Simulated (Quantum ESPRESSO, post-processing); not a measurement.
# Ga2S2, 1 layer, stepped through the share of short-range exact exchange, part 3 of 3

Aim: how the results for Ga2S2, 1 layer change with the share of short-range exact exchange.

Quantum ESPRESSO 7.5; plane-wave DFT, PBE, SG15 norm-conserving pseudopotentials.

So far. Step 2 (Relaxing cell and ions of the reference):  The last row is no step: it is a fresh SCF in the final cell with a new plane-wave basis, -2 meV from the row before.

### 7. SCF with pw.x, 0.4

Level of this step: plane-wave DFT, screened hybrid with 0.4 exact exchange, SG15 norm-conserving pseudopotentials (Quantum ESPRESSO 7.5). input_dft overrides the functional of the files.

m6.scf.in

```
&control
  prefix = 'm6.scf'
  outdir = './out'
  pseudo_dir = './pseudo'
  calculation = 'scf'
  tprnfor = .true.
/
&system
  ibrav = 0
  nat = 4
  ntyp = 2
  ecutwfc = 60
  ecutrho = 240
  occupations = 'fixed'
  nbnd = 22
  input_dft = 'hse'
  exx_fraction = 0.4
  nqx1 = 3
  nqx2 = 3
  nqx3 = 1
  ecutfock = 60
/
&electrons
  conv_thr = 1e-08
  mixing_beta = 0.6
  electron_maxstep = 120
/
ATOMIC_SPECIES
  S   32.0600  S_ONCV_PBE-1.2.upf
  Ga  69.7230  Ga_ONCV_PBE-1.2.upf
CELL_PARAMETERS angstrom
  3.62363942800000 0.00000000000000 0.00000000000000
  -1.81181971400000 3.13816379900000 0.00000000000000
  0.00000000000000 0.00000000000000 19.43875161000000
ATOMIC_POSITIONS crystal
  S   0.333333333300 0.666666666700 0.380485832200
  Ga  0.000000000000 0.000000000000 0.436426763900
  Ga  0.000000000000 0.000000000000 0.563573236100
  S   0.333333333300 0.666666666700 0.619514167800
K_POINTS automatic
  9 9 1 0 0 0
```

Started as:

```console
OMP_NUM_THREADS=1 mpirun -n 4 pw.x -nk 4 -in m6.scf.in > m6.scf.out
```

The program printed:

```text
[banner, memory and clock lines left out]
Program PWSCF v.7.5 starts
[...]
Message from routine setup:
[...]
number of electrons       =        38.00
     number of Kohn-Sham states=           22
     kinetic-energy cutoff     =      60.0000  Ry
     charge density cutoff     =     240.0000  Ry
[...]
number of k points=    12
[...]
Dense  grid:    93577 G-vectors     FFT dimensions: (  36,  36, 192)
[...]
negative rho (up, down):  1.711E-03 0.000E+00
     Starting wfcs are random
[...]
negative rho (up, down):  4.970E-04 0.000E+00
[...]
estimated scf accuracy    <       0.19356808 Ry
[...]
negative rho (up, down):  3.329E-04 0.000E+00
[...]
estimated scf accuracy    <       0.21679986 Ry
[...]
negative rho (up, down):  1.460E-04 0.000E+00
[...]
estimated scf accuracy    <       0.02027621 Ry
[...]
negative rho (up, down):  8.145E-06 0.000E+00
[...]
estimated scf accuracy    <       0.00103628 Ry
[...]
negative rho (up, down):  5.415E-07 0.000E+00
[...]
estimated scf accuracy    <       0.00029835 Ry
[...]
negative rho (up, down):  8.943E-08 0.000E+00
[...]
estimated scf accuracy    <       0.00002554 Ry
[...]
estimated scf accuracy    <       0.00000140 Ry
[...]
estimated scf accuracy    <       0.00000008 Ry
[...]
estimated scf accuracy    <       0.00000004 Ry
[...]
highest occupied, lowest unoccupied level (ev):    -1.3886    1.0304
!    total energy              =    -303.67531600 Ry
     estimated scf accuracy    <          1.1E-09 Ry
     convergence has been achieved in  10 iterations
[...]
estimated scf accuracy    <       0.01337357 Ry
[...]
estimated scf accuracy    <       0.00053185 Ry
[...]
estimated scf accuracy    <       0.00034767 Ry
[...]
estimated scf accuracy    <       0.00000941 Ry
[...]
estimated scf accuracy    <       0.00000030 Ry
[...]
estimated scf accuracy    <       0.00000004 Ry
[...]
highest occupied, lowest unoccupied level (ev):    -2.3153    1.4892
!    total energy              =    -300.89527360 Ry
     estimated scf accuracy    <          1.1E-09 Ry
     convergence has been achieved in   7 iterations
[...]
estimated scf accuracy    <       0.00023821 Ry
[...]
estimated scf accuracy    <       0.00005206 Ry
[...]
estimated scf accuracy    <       0.00001964 Ry
[...]
estimated scf accuracy    <       0.00000016 Ry
[...]
estimated scf accuracy    <       0.00000005 Ry
[...]
highest occupied, lowest unoccupied level (ev):    -2.3471    1.5349
!    total energy              =    -300.89847695 Ry
     estimated scf accuracy    <          8.5E-10 Ry
     convergence has been achieved in   6 iterations
[...]
estimated scf accuracy    <       0.00001255 Ry
[...]
estimated scf accuracy    <       0.00000602 Ry
[...]
estimated scf accuracy    <       0.00000080 Ry
[...]
estimated scf accuracy    <       0.00000001 Ry
[...]
highest occupied, lowest unoccupied level (ev):    -2.3538    1.5465
!    total energy              =    -300.89864678 Ry
     estimated scf accuracy    <          3.3E-09 Ry
     convergence has been achieved in   5 iterations
[...]
estimated scf accuracy    <       0.00000124 Ry
[...]
estimated scf accuracy    <       0.00000065 Ry
[...]
estimated scf accuracy    <       0.00000007 Ry
[...]
highest occupied, lowest unoccupied level (ev):    -2.3561    1.5491
!    total energy              =    -300.89866209 Ry
     estimated scf accuracy    <          1.1E-09 Ry
     convergence has been achieved in   4 iterations
[...]
estimated scf accuracy    <       0.00000010 Ry
[...]
estimated scf accuracy    <       0.00000003 Ry
[...]
highest occupied, lowest unoccupied level (ev):    -2.3571    1.5495
!    total energy              =    -300.89866372 Ry
     estimated scf accuracy    <          9.9E-09 Ry
     convergence has been achieved in   3 iterations
[...]
estimated scf accuracy    <       0.00000004 Ry
[...]
estimated scf accuracy    <       0.00000005 Ry
[...]
highest occupied, lowest unoccupied level (ev):    -2.3572    1.5500
!    total energy              =    -300.89866390 Ry
     estimated scf accuracy    <          3.0E-10 Ry
     convergence has been achieved in   3 iterations
[...]
highest occupied, lowest unoccupied level (ev):    -2.3573    1.5500
!    total energy              =    -300.89866391 Ry
     estimated scf accuracy    <          1.2E-09 Ry
     convergence has been achieved in   1 iterations
[...]
!!   total energy              =    -300.89866391 Ry
[...]
Total force =     0.041381     Total SCF correction =     0.000040
[...]
```

Wall time 3 min (4 MPI ranks of Arm Neoverse V1, shared host); peak memory 4.4 GiB.

This step gave:

* free energy: -4093.9349 eV
* valence top, on the run's zero: -2.357 eV
* conduction bottom, on the run's zero: 1.550 eV
* gap by band count: 3.907 eV

### 8. The series side by side

The series in one table:

| the share of short-range exact exchange (0.25 is HSE06, 0 is PBE) | gap on the mesh (eV) | vacuum level over the valence top (eV) |
| --- | --- | --- |
| 0 | 2.419 | 6.259 |
| 0.1 | 2.797 | 6.498 |
| 0.15 | 2.988 | 6.616 |
| 0.2 | 3.183 | 6.736 |
| 0.25 | 3.372 | 6.858 |
| 0.3 | 3.547 | 6.981 |
| 0.4 | 3.907 | 7.232 |

### 9. The arithmetic

A line through all members has gap = 2.427 + 3.733 α eV and misses single members by up to 0.013 eV; a gap of 2.92 eV, 0.5 above the first member's, would need α = (2.92 − 2.427)/3.733 = 0.13.

### 10. What came out

```
gap at a share of 0.25 (HSE06)                     : 3.37 eV
gap on the mesh, at 0 and at 0.4                   : 2.42, 3.91 eV
vacuum level over the valence top, at 0 and at 0.4 : 6.26, 7.23 eV
```

The series holds 7 members; gap at a share of 0.25 (HSE06): 3.37 eV. From 0 to 0.4 the gap on the mesh rises from 2.42 to 3.91 eV. From 0 to 0.4 the vacuum level over the valence top rises from 6.26 to 7.23 eV. The valence top sinks by 2.43 eV and the gap opens by 3.73 eV per unit share, so the valence top carries 65 % of the opening. Gaps are those of the mesh; no spin-orbit coupling; the q mesh was not tested; the geometry stays that of PBE.

[Logs are printed without paths, hosts, clocks, repeated set-up lines and the standing remarks that a program may print on its own settings, such as how far it seeks lower states.]

[Hosts, paths, dates, database ids (printed as entryN), source tags and the programs' standing remarks are cut or masked in the printed files.]

[Maps of the electrostatic potential energy from the unnamed code leave out the sawtooth potential of an applied field or a dipole correction, so their vacuum need not be flat; planar profiles and work functions include it.]
